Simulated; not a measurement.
Records of electronic-structure calculations.

### Lattice dynamics of TePtS monolayer, Janus

The cell holds 3 atoms: 1 Pt, 1 S and 1 Te. Cell: a = 3.732 Å, b = 3.732 Å, c = 30.000 Å, α = 90.0°, β = 90.0°, γ = 120.0°. Vacuum lies along c.

```
method                                                  : DFT LDA, scalar-relativistic, plane waves, PAW
program                                                 : unnamed code
settings of one run                                     : cutoff 420 eV, 12×12×1 k-mesh, 6×6×1 q-mesh, fixed occupations
cost                                                    : 5 runs, 22 min in all on 8 threads of Arm Neoverse V1, shared host (the runs of this entry)
notes                                                   : Values taken over the cell’s volume include its vacuum. The program’s warnings: phonon interpolation lacks quadrupole term and vibrations at or below zero. In a sheet or slab the interpolated bending branch near Γ is rough, since the rotational sum rule isn’t imposed. The program warns that the interpolation holds no quadrupole term, so branches close to Γ can be off in this crystal. Spin-orbit coupling is left out, which can matter for the heavy elements here. The starting cell was built on a prototype and not taken from a measurement. [rest of the remark cut]
space group after relaxation (within 0.01 Å)            : P3m1
area per atom                                           : 4.02 Å²
gap on the k-mesh                                       : 0.853 eV
highest optical mode at the zone centre (no LO-TO term) : 301 cm⁻¹
lowest optical zone-centre mode                         : 177 cm⁻¹
largest Born charge (third of the trace)                : 1.37 e
lowest mode on the q mesh (acoustic modes at Γ apart)   : 17.5 cm⁻¹
highest frequency on the path or at a solved wavevector : 301 cm⁻¹
zero-point energy per atom                              : 33.3 meV
heat capacity at 300 K                                  : 23.2 J/(mol atoms K)
vibrational entropy at 300 K                            : 33.8 J/(mol atoms K)
imaginary modes on the 6×6×1 q mesh                     : none
```

The structure is a minimum as far as tested: no mode is imaginary at the 7 irreducible wavevectors of the 6×6×1 mesh, and the softest away from the acoustic zeros lies at 17 cm⁻¹. Without the field, the optical modes at Γ span 177 to 301 cm⁻¹.

[Logs are printed without paths, hosts, clocks, repeated set-up lines and the standing remarks that a program may print on its own settings, such as how far it seeks lower states.]

[Hosts, paths, dates, database ids (printed as entryN), source tags and the programs' standing remarks are cut or masked in the printed files.]
